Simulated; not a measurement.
# Cl on Ag(111): change of the work function, part 3 of 4

Wanted: Δφ(θ) for Cl/Ag(111), starting from the fcc site.

Plane-wave DFT, PBE, built-in PAW.

So far, work function, upper face (eV): step 2 (the clean slab) 4.47; step 3 (37 atoms, coverage 0.111 ML, cell 3x3) 5.04.

## 4. Adsorbate added, k-mesh 6×6×1, coverage 0.25 ML

System of this step: Cl/Ag(111). The cell holds 17 atoms: 16 Ag and 1 Cl. Cell: a = 5.784 Å, b = 5.784 Å, c = 27.081 Å, α = 90.0°, β = 90.0°, γ = 60.0°. Vacuum lies along c.

Another coverage, to see how the dipoles act on each other as their distance changes.

Contents of input.yaml:

```yaml
crystal:
  lattice:
    - [5.7841334702, 1.0e-10, 0.0]
    - [2.892066735, 5.0092065241, 0.0]
    - [0.0, 0.0, 27.0807276842]
  atoms:
    - { symbol: Ag, position: [0.0, 0.0, 0.3323396662] }
    - { symbol: Ag, position: [0.1666666667, 0.1666666667, 0.4195368283] }
    - { symbol: Ag, position: [0.3333333333, 0.3333333333, 0.5077427456] }
    - { symbol: Ag, position: [0.0, 0.0, 0.5967801695] }
    - { symbol: Ag, position: [0.0, 0.5, 0.3323396662] }
    - { symbol: Ag, position: [0.1666666667, 0.6666666667, 0.4195368283] }
    - { symbol: Ag, position: [0.3333333333, 0.8333333333, 0.5077427456] }
    - { symbol: Ag, position: [0.0, 0.5, 0.5967801695] }
    - { symbol: Ag, position: [0.5, 0.0, 0.3323396662] }
    - { symbol: Ag, position: [0.6666666667, 0.1666666667, 0.4195368283] }
    - { symbol: Ag, position: [0.8333333333, 0.3333333333, 0.5077427456] }
    - { symbol: Ag, position: [0.5, 0.0, 0.5967801695] }
    - { symbol: Ag, position: [0.5, 0.5, 0.3323396662] }
    - { symbol: Ag, position: [0.6666666667, 0.6666666667, 0.4195368283] }
    - { symbol: Ag, position: [0.8333333333, 0.8333333333, 0.5077427456] }
    - { symbol: Ag, position: [0.5, 0.5, 0.5967801695] }
    - { symbol: Cl, position: [0.1666666667, 0.1666666667, 0.6676603338] }
kpoints:
  mp_grid: { grid: [6, 6, 1] }
hamiltonian:
  xc: pbe
scf:
  occupations: { method: fermi_dirac, width: 0.1 }
  convergence: { dr2_threshold: 1.0e-08 }
efield:
  axis: 3
  dipole_correction: true
  ramp_position: 0.97
  ramp_width: 0.06
relax:
  f_tol: 0.02
  max_steps: 60
  constraints: [{ sites: [0, 1, 4, 5, 8, 9, 12, 13] }]
output:
  dos: { projected: true, e_range: [-8, 4] }
  write_potential: true
  write_density: true
  volumetric_format: npy
  elf: true
```

Launch:

```console
$ dft run input.yaml --threads 4 --pin off --max-ram 16384MiB --backend cpu --events-out ev --progress --plain --runs-dir out
```

Numbers of over 12 decimals in the logs are rounded to 6 here.

The program printed:

```text
[...]
Crystal: 17 atoms, lattice volume = 784.635 Å³
Basis set: ecut = 420 eV, 15379 PW (Γ), exchange–correlation on 80×80×384 points (8 copies of the dense FFT grid, shifted against one another)
Bands: 187, of which v1, the nominal top of the filled ones, is band 156 counted from 1 (155 counted from 0)
Symmetry: 6 space group operations
[...]
k-points: 7 of 36 (time reversal used)
[...]
SCF iter   1: F=—  HF=-122526.970296 eV  |F-HF|=—  |Δ(HF+E_count)|=         —  Δρ=1.56e-3  dr2=2.34e-1  ethr=1.77e-3  p=-0.154 e·Å  D=-3.54e-2 V/Å  ΔV_dip=0.96 eV  dr2_dipole=6.94e-2  V_vac-E_F(+/−)=5.34/4.39 eV  ⟨swp⟩=6.6  Hψ=5190  notcnv=0  defer=103
[...]
SCF iter   9: F=-122526.981786 eV  HF=-122526.981786 eV  |F-HF|=9.52e-9  |Δ(HF+E_count)|=   1.62e-8  Δρ=4.52e-7  dr2=1.95e-9  ethr=3.22e-12  p=-0.128 e·Å  D=-2.95e-2 V/Å  ΔV_dip=0.80 eV  dr2_dipole=2.12e-10  V_vac-E_F(+/−)=5.28/4.48 eV  ⟨swp⟩=17.7  Hψ=9839  notcnv=0
SCF 1 converged in 9 iterations: F = -122526.981786 eV  dr2 = 1.95e-9
[...]
relax step   1: F+E_penalty+E_count = -122526.98178552 eV  Δ(F+E_penalty+E_count) = +0.000e0 eV  max|allowed force component| = 9.298e-1 eV/Å  Δτ_max = 0.0000 Å  (9 SCF iters, accepted)
[...]
SCF iter   8: F=-122527.060183 eV  HF=-122527.060183 eV  |F-HF|=4.88e-8  |Δ(HF+E_count)|=   1.56e-7  Δρ=1.15e-6  dr2=7.92e-9  ethr=3.22e-12  p=-0.169 e·Å  D=-3.90e-2 V/Å  ΔV_dip=1.06 eV  dr2_dipole=3.29e-12  V_vac-E_F(+/−)=5.55/4.49 eV  ⟨swp⟩=14.6  Hψ=9814  notcnv=0
SCF 2 converged in 8 iterations: F = -122527.060183 eV  dr2 = 7.92e-9
relax step   2: F+E_penalty+E_count = -122527.06018278 eV  Δ(F+E_penalty+E_count) = -7.840e-2 eV  max|allowed force component| = 2.374e-1 eV/Å  Δτ_max = 0.1332 Å  (8 SCF iters, accepted)
SCF iter   1: F=—  HF=-122527.076978 eV  |F-HF|=—  |Δ(HF+E_count)|=         —  Δρ=6.20e-4  dr2=4.22e-3  ethr=3.70e-5  p=-0.169 e·Å  D=-3.90e-2 V/Å  ΔV_dip=1.06 eV  dr2_dipole=9.37e-4  V_vac-E_F(+/−)=5.55/4.50 eV  ⟨swp⟩=3.0  Hψ=2401  notcnv=0  defer=134
[...]
SCF iter   7: F=-122527.076753 eV  HF=-122527.076753 eV  |F-HF|=2.13e-8  |Δ(HF+E_count)|=   1.20e-7  Δρ=8.93e-7  dr2=7.39e-9  ethr=3.22e-12  p=-0.178 e·Å  D=-4.10e-2 V/Å  ΔV_dip=1.11 eV  dr2_dipole=2.11e-11  V_vac-E_F(+/−)=5.60/4.49 eV  ⟨swp⟩=14.1  Hψ=9421  notcnv=0
SCF 3 converged in 7 iterations: F = -122527.076753 eV  dr2 = 7.39e-9
relax step   3: F+E_penalty+E_count = -122527.07675305 eV  Δ(F+E_penalty+E_count) = -1.657e-2 eV  max|allowed force component| = 4.566e-2 eV/Å  Δτ_max = 0.0417 Å  (7 SCF iters, accepted)
SCF iter   1: F=—  HF=-122527.076814 eV  |F-HF|=—  |Δ(HF+E_count)|=         —  Δρ=1.54e-4  dr2=5.10e-4  ethr=6.68e-7  p=-0.178 e·Å  D=-4.10e-2 V/Å  ΔV_dip=1.11 eV  dr2_dipole=1.53e-4  V_vac-E_F(+/−)=5.60/4.49 eV  ⟨swp⟩=3.0  Hψ=2834  notcnv=0  defer=131
[...]
SCF iter   6: F=-122527.077331 eV  HF=-122527.077331 eV  |F-HF|=1.68e-8  |Δ(HF+E_count)|=   8.61e-8  Δρ=1.03e-6  dr2=7.06e-9  ethr=3.22e-12  p=-0.181 e·Å  D=-4.18e-2 V/Å  ΔV_dip=1.13 eV  dr2_dipole=1.24e-11  V_vac-E_F(+/−)=5.62/4.49 eV  ⟨swp⟩=12.0  Hψ=8920  notcnv=0
SCF 4 converged in 6 iterations: F = -122527.077331 eV  dr2 = 7.06e-9
relax step   4: F+E_penalty+E_count = -122527.07733068 eV  Δ(F+E_penalty+E_count) = -5.776e-4 eV  max|allowed force component| = 8.808e-3 eV/Å  Δτ_max = 0.0072 Å  (6 SCF iters, accepted)
[...]
SCF converged after 6 iterations
Free energy (F): -122527.077331 eV
[...]
Internal energy: -122526.920651 eV  (E = F + TS)
E sigma→0 (E₀):  -122526.998991 eV
Entropy (-TS):   -0.156680 eV (-9.216 meV/atom)
Fermi energy:    3.015139 eV
Dipole field:    D = -0.041770 V/Å  (p = -0.181120 e·Å, saw-weighted, corrected)
Work function:   Φ+ = 5.6230 eV   Φ− = 4.4918 eV
[...]
--- Forces (eV/Å), atoms counted from 1 ---
  atom   1  Ag    -0.00044303    -0.00025579    -0.15944363
  atom   2  Ag     0.00000000    -0.00000000     0.11763102
  atom   3  Ag     0.00179831     0.00103826    -0.00063781
  atom   4  Ag    -0.00513772    -0.00296626    -0.00323537
  atom   5  Ag    -0.00000000     0.00051157    -0.15944363
  atom   6  Ag    -0.04697585     0.02712152     0.16897435
  atom   7  Ag     0.00000000    -0.00207651    -0.00063781
  atom   8  Ag    -0.00000000     0.00593253    -0.00323537
  atom   9  Ag     0.00044303    -0.00025579    -0.15944363
  atom  10  Ag     0.00000000    -0.05424304     0.16897435
  atom  11  Ag    -0.00179831     0.00103826    -0.00063781
  atom  12  Ag     0.00513772    -0.00296626    -0.00323537
  atom  13  Ag     0.00000000    -0.00000000    -0.14504318
  atom  14  Ag     0.04697585     0.02712152     0.16897435
  atom  15  Ag    -0.00000000     0.00000000    -0.00151170
  atom  16  Ag    -0.00000000     0.00000000     0.00311917
  atom  17  Cl     0.00000000    -0.00000000     0.00880769
  max |Σ_I F_I| component: 2.44e-5 eV/Å
--- Band table (eV; the first three rows and the last of 7) ---
  k-point 0: bands = [... 152 lower, 3.2139, 3.2167, 3.2167, 3.6457, 3.9743, 3.9743, 4.1040, 4.4871, ... 27 higher]
  k-point 1: bands = [... 152 lower, 2.5173, 2.7562, 2.9958, 3.0450, 3.6941, 3.6964, 4.0011, 4.3213, ... 27 higher]
  k-point 2: bands = [... 152 lower, 1.5580, 2.7699, 2.8076, 2.9697, 3.3208, 3.5919, 3.8101, 4.8392, ... 27 higher]
  k-point 6: bands = [... 152 lower, 1.0010, 1.3253, 2.3991, 2.4289, 2.9037, 4.5496, 4.6325, 5.0585, ... 27 higher]
--- Relaxed structure (4 steps of the walk, 4 accepted, 0 SCFs on fresh bases) ---
  F+E_penalty+E_count = -122527.07733068 eV   max|allowed force component| = 8.808e-3 eV/Å
  atoms:
[...]
- { symbol: Ag, position: [0.166667, 0.166667, 0.419537] }
    - { symbol: Ag, position: [0.332367, 0.332367, 0.507482] }
    - { symbol: Ag, position: [-0.00232107, -0.00232107, 0.597650] }
    - { symbol: Ag, position: [0.0, 0.500000, 0.332340] }
    - { symbol: Ag, position: [0.166667, 0.666667, 0.419537] }
    - { symbol: Ag, position: [0.332367, 0.835266, 0.507482] }
    - { symbol: Ag, position: [-0.00232107, 0.504642, 0.597650] }
    - { symbol: Ag, position: [0.5, -1.7959490104895715e-17, 0.332340] }
    - { symbol: Ag, position: [0.666667, 0.166667, 0.419537] }
    - { symbol: Ag, position: [0.835266, 0.332367, 0.507482] }
    - { symbol: Ag, position: [0.504642, -0.00232107, 0.597650] }
    - { symbol: Ag, position: [0.500000, 0.500000, 0.332340] }
    - { symbol: Ag, position: [0.666667, 0.666667, 0.419537] }
    - { symbol: Ag, position: [0.833333, 0.833333, 0.510516] }
    - { symbol: Ag, position: [0.500000, 0.500000, 0.593201] }
    - { symbol: Cl, position: [0.166667, 0.166667, 0.672685] }
```

Wall time 2.3 min (4 threads of Arm Neoverse V1, shared host); peak memory 3.4 GiB.

Relaxation path:

```csv
step,energy less that of the first step (eV),largest force component (eV/Å)
1,0.0000,0.9298
2,-0.0784,0.2374
3,-0.0950,0.0457
4,-0.0955,0.0088
```

Forces are held to the 6 operations that the run works with; a distortion that breaks them can't arise in this run.

The atoms that moved most (Å):

```csv
atom,dx,dy,dz,length
Cl17,0.000,0.000,0.136,0.136
Ag16,0.000,0.000,-0.097,0.097
Ag15,0.000,0.000,0.075,0.075
Ag4,-0.020,-0.012,0.024,0.033
Ag12,0.020,-0.012,0.024,0.033
Ag8,0.000,0.023,0.024,0.033
Ag3,-0.008,-0.005,-0.007,0.012
Ag7,0.000,0.010,-0.007,0.012
```

The relaxed structure:

```
Ag Cl
1.0
     5.78413    0.00000    0.00000
     2.89207    5.00921    0.00000
     0.00000    0.00000   27.08073
Ag Cl
16 1
Direct
  0.00000 0.00000 0.33234
  0.16667 0.16667 0.41954
  0.33237 0.33237 0.50748
  0.99768 0.99768 0.59765
  0.00000 0.50000 0.33234
  0.16667 0.66667 0.41954
  0.33237 0.83527 0.50748
  0.99768 0.50464 0.59765
  0.50000 0.00000 0.33234
  0.66667 0.16667 0.41954
  0.83527 0.33237 0.50748
  0.50464 0.99768 0.59765
  0.50000 0.50000 0.33234
  0.66667 0.66667 0.41954
  0.83333 0.83333 0.51052
  0.50000 0.50000 0.59320
  0.16667 0.16667 0.67269
```

Numbers from this step:

```
energy at zero smearing        : -122526.9990 eV
work function, upper face      : 5.623 eV
work function, lower face      : 4.492 eV
dipole along the normal        : -0.1811 e·Å
step between the vacuum levels : 1.131 eV
```

The density of states has structure finer than the step of the table below, so its rows give means over 0.25 eV, whole bins alone (the curve runs from -8 to 1.98 eV). Peaks (eV: height): -5.260: 80.8, -4.990: 100, -4.750: 74.9, -4.570: 103, -4.300: 71.5, -3.040: 84.9, -2.890: 75.1.

Density of states against energy, zero at the Fermi level; means over each step:

energy (eV), density of states (states/eV a cell) and a bar:
```
    -7.50          0 
    -7.25          1 
    -7.00          1 #
    -6.75          1 #
    -6.50          2 #
    -6.25          5 ##
    -6.00         26 ############
    -5.75         50 #######################
    -5.50         44 #####################
    -5.25         47 ######################
    -5.00         40 ##################
    -4.75         46 ######################
    -4.50         65 ##############################
    -4.25         53 #########################
    -4.00         51 #######################
    -3.75         47 ######################
    -3.50         59 ###########################
    -3.25         54 #########################
    -3.00         59 ###########################
    -2.75         21 ##########
    -2.50          9 ####
    -2.25          8 ####
    -2.00          7 ###
    -1.75          4 ##
    -1.50          4 ##
    -1.25          3 ##
    -1.00          3 #
    -0.75          5 ##
    -0.50          5 ##
    -0.25          6 ###
     0.00          5 ##
     0.25          1 #
     0.50          6 ###
     0.75          6 ###
     1.00          5 ##
     1.25          4 ##
     1.50          5 ##
     1.75          6 ###
```

Projected DOS per atom over height of the atomic layer and energy from the Fermi level. Layers: Ag4 Ag4 Ag4 Ag4 Cl from below.

Values in states/eV, 22 rows by 5 columns, each cell a mean:
```
0.14 0.20 0.21 0.16 0.10
0.12 0.15 0.17 0.12 0.08
0.25 0.19 0.19 0.27 0.17
0.23 0.16 0.13 0.23 0.12
0.22 0.24 0.20 0.19 0.20
0.28 0.24 0.25 0.24 0.26
0.25 0.17 0.17 0.21 0.31
0.21 0.23 0.18 0.16 0.39
0.27 0.26 0.30 0.26 0.88
0.17 0.15 0.23 0.79 3.33
1.82 1.95 1.89 1.60 0.99
3.93 3.37 3.22 3.36 1.02
3.88 2.62 3.02 3.52 0.99
3.71 2.50 2.67 3.39 1.09
3.46 3.69 3.59 3.56 1.25
2.18 2.20 2.35 2.56 0.75
2.66 3.34 3.09 2.62 0.54
0.92 2.68 2.47 1.13 0.33
0.08 0.22 0.20 0.10 0.05
0.03 0.12 0.11 0.03 0.01
0.01 0.04 0.04 0.01 0.00
0.00 0.00 0.00 0.00 0.00
```
Columns: height of the atomic layer (Å) from 9 to 18.2 (not evenly spaced); rows upwards: energy from the Fermi level (eV) from -7.96 to 1.95.

Electrostatic potential energy in the ca plane at fractional y = 0.167, with atoms of Ag and Cl within 0.2 Å of it. With pseudopotentials it is smooth inside the atoms' cores, unlike the true potential.

Values in eV, 8 rows by 16 columns, each cell a mean:
```
 -5   4   2   4 -11  -1  -3  -9   5   7   8   8   8   8   8   8
  1  -4 -17   2  -1   3   2   0   6   8   8   8   8   8   8   8
  5 -16 -32  -3   5   6   5   5   7   8   8   8   8   8   8   8
  2  -5 -19   2   0   3   2   0   6   8   8   8   8   8   8   8
 -5   4   2   4 -11  -1  -3  -8   5   7   8   8   8   8   8   8
  1  -4 -17   2  -2   3   2   0  -4 -11   7   8   8   8   8   8
  5 -16 -32  -3   4   6   5   4 -18 -30   5   8   8   8   8   8
  2  -5 -19   2  -1   3   3   0  -5 -14   7   8   8   8   8   8
```
Columns run along c (16.0 Å, from fractional 0.34 to 0.93 of the cell; values clipped at the 3rd and 97th percentile), rows up along a (5.8 Å). Atoms in or near the plane, at fractional coordinates: Ag at (0.42, 0.17), Ag at (0.42, 0.67), Cl at (0.67, 0.17).

ELF in the ca plane at fractional y = 0.167, with atoms of Ag and Cl within 0.2 Å of it. It is the smooth field of the valence electrons, not physical close to the nuclei.

Values, 8 rows by 16 columns, each cell a mean:
```
0.25 0.16 0.17 0.17 0.33 0.21 0.23 0.29 0.22 0.50 0.24 0.03 0.00 0.00 0.00 0.00
0.19 0.25 0.40 0.19 0.21 0.17 0.18 0.21 0.09 0.05 0.03 0.00 0.00 0.00 0.00 0.00
0.19 0.39 0.70 0.24 0.18 0.16 0.17 0.18 0.08 0.01 0.00 0.00 0.00 0.00 0.00 0.00
0.19 0.26 0.42 0.19 0.20 0.17 0.18 0.21 0.09 0.04 0.02 0.00 0.00 0.00 0.00 0.00
0.25 0.16 0.17 0.17 0.32 0.21 0.23 0.29 0.20 0.46 0.22 0.02 0.00 0.00 0.00 0.00
0.19 0.25 0.40 0.19 0.22 0.17 0.17 0.17 0.62 0.84 0.54 0.07 0.00 0.00 0.00 0.00
0.19 0.39 0.70 0.24 0.19 0.16 0.14 0.17 0.70 0.66 0.66 0.10 0.00 0.00 0.00 0.00
0.19 0.26 0.43 0.19 0.21 0.17 0.17 0.17 0.64 0.84 0.56 0.07 0.00 0.00 0.00 0.00
```
Columns run along c (16.0 Å, from fractional 0.34 to 0.93 of the cell), rows up along a (5.8 Å). Atoms in or near the plane, at fractional coordinates: Ag at (0.42, 0.17), Ag at (0.42, 0.67), Cl at (0.67, 0.17).

Valence density in the ca plane at fractional y = 0.167, with atoms of Ag and Cl within 0.2 Å of it. It is the smooth field of the valence electrons, not physical close to the nuclei.

Values in e/Å³, 8 rows by 16 columns, each cell a mean:
```
 1  0  0  0  1  0  1  1  0  0  0  0  0  0  0  0
 0  1  3  0  0  0  0  0  0  0  0  0  0  0  0  0
 0  3 13  1  0  0  0  0  0  0  0  0  0  0  0  0
 0  1  3  0  0  0  0  0  0  0  0  0  0  0  0  0
 1  0  0  0  1  0  1  1  0  0  0  0  0  0  0  0
 0  1  3  0  0  0  0  0  1  1  0  0  0  0  0  0
 0  3 13  1  0  0  0  0  1  1  0  0  0  0  0  0
 0  1  4  0  0  0  0  0  1  1  0  0  0  0  0  0
```
Columns run along c (16.0 Å, from fractional 0.34 to 0.93 of the cell), rows up along a (5.8 Å). Atoms in or near the plane, at fractional coordinates: Ag at (0.42, 0.17), Ag at (0.42, 0.67), Cl at (0.67, 0.17).

The relaxation took 4 steps and lowered the energy by 0.096 eV; the largest force on the free atoms ends at 0.0088 eV/Å.

By hand: a sheet of dipoles makes a step −p/(ε₀A) in the electron's potential. With e/ε₀ = 180.95 V·Å, p = -0.1811 e·Å and A = 28.97 Å², that is −180.95 × (-0.1811) / 28.97 = +1.131 eV, and the two vacuum levels of the run differ by +1.131 eV.

The covered face has 5.62 eV, +1.15 eV against the clean one; the bare back face has moved by +0.04 eV, a measure of how thin the slab is.

## 5. Adsorbate added, k-mesh 6×6×1, coverage 0.5 ML

System of this step: Cl/Ag(111). The cell holds 18 atoms: 16 Ag and 2 Cl. Cell: a = 5.784 Å, b = 5.784 Å, c = 27.081 Å, α = 90.0°, β = 90.0°, γ = 60.0°. Vacuum lies along c.

Another coverage, to see how the dipoles act on each other as their distance changes.

Edit input.yaml of step 4 so:

```diff
@@ -23,2 +23,3 @@
     - { symbol: Cl, position: [0.1666666667, 0.1666666667, 0.6676603338] }
+    - { symbol: Cl, position: [0.6666666667, 0.1666666667, 0.6676603338] }
 kpoints:
```

The program printed:

```text
[...]
Crystal: 18 atoms, lattice volume = 784.635 Å³
Basis set: ecut = 420 eV, 15379 PW (Γ), exchange–correlation on 80×80×384 points (8 copies of the dense FFT grid, shifted against one another)
Bands: 191, of which v1, the nominal top of the filled ones, is band 159 counted from 1 (158 counted from 0)
Symmetry: 4 space group operations
[...]
- { symbol: Ag, position: [0.500000, 0.5, 0.3323396662] }
    - { symbol: Ag, position: [0.666667, 0.6666666667, 0.419537] }
    - { symbol: Ag, position: [0.833380, 0.833241, 0.509837] }
    - { symbol: Ag, position: [0.498587, 0.502826, 0.595076] }
    - { symbol: Cl, position: [0.144593, 0.210813, 0.672303] }
    - { symbol: Cl, position: [0.644593, 0.210813, 0.672303] }
[key lines of the parts left out:]
SCF converged after 7 iterations
Free energy (F): -123606.821561 eV
Fermi energy:    3.075378 eV
Dipole field:    D = -0.061789 V/Å  (p = -0.267926 e·Å, saw-weighted, corrected)
Work function:   Φ+ = 6.1647 eV   Φ− = 4.4915 eV
```

It took 5.8 min on 4 threads; peak memory 3.9 GiB; 22 min of CPU time.

[end of part 3 of 4]

[Logs are printed without paths, hosts, clocks, repeated set-up lines and the standing remarks that a program may print on its own settings, such as how far it seeks lower states.]

[Hosts, paths, dates, database ids (printed as entryN), source tags and the programs' standing remarks are cut or masked in the printed files.]

[Maps of the electrostatic potential energy from the program leave out the sawtooth potential of an applied field or a dipole correction, so their vacuum need not be flat; planar profiles and work functions include it.]
